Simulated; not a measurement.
Below: the electronic bands of InAs wire along [110], 6 atoms a period, H-terminated.

Level of theory: DFT PBE, plane waves, PAW; bands of a perfect wire; PAW set soft_1. Settings: cutoff 420 eV, 1×1×18 k-mesh, Fermi-Dirac occupations, smearing width 0.05 eV, PAW set soft 1. The program's warnings: xc potential rough in thin density.

The electronic bands at the labelled points (eV, zero at the Fermi level):

```
  point  band 43  band 44  band 45  band 46  band 47  band 48  band 49  band 50
      Γ    -2.17    -1.62    -1.17    -1.09     1.06     1.82     1.88     2.94
halfway    -2.25    -2.10    -1.53    -1.52     1.91     2.64     2.64     3.16
      Z    -2.34    -2.28    -1.94    -1.89     1.89     2.40     2.92     3.02
```

Question: What does this show?

The 92 valence electrons fill 46 bands exactly, which allows a gap. On this path the gap is direct, 2.14 eV, with the valence top at Γ and the conduction bottom at Γ.

Run time: 79 s on 4 threads of Arm Neoverse V1, shared host (SCF, bands and DOS, PBE, In3As3H8, 14 atoms, k-mesh 1×1×18, cutoff 420 eV).

[Logs are printed without paths, hosts, clocks, repeated set-up lines and the standing remarks that a program may print on its own settings, such as how far it seeks lower states.]

[Hosts, paths, dates, database ids (printed as entryN), source tags and the programs' standing remarks are cut or masked in the printed files.]
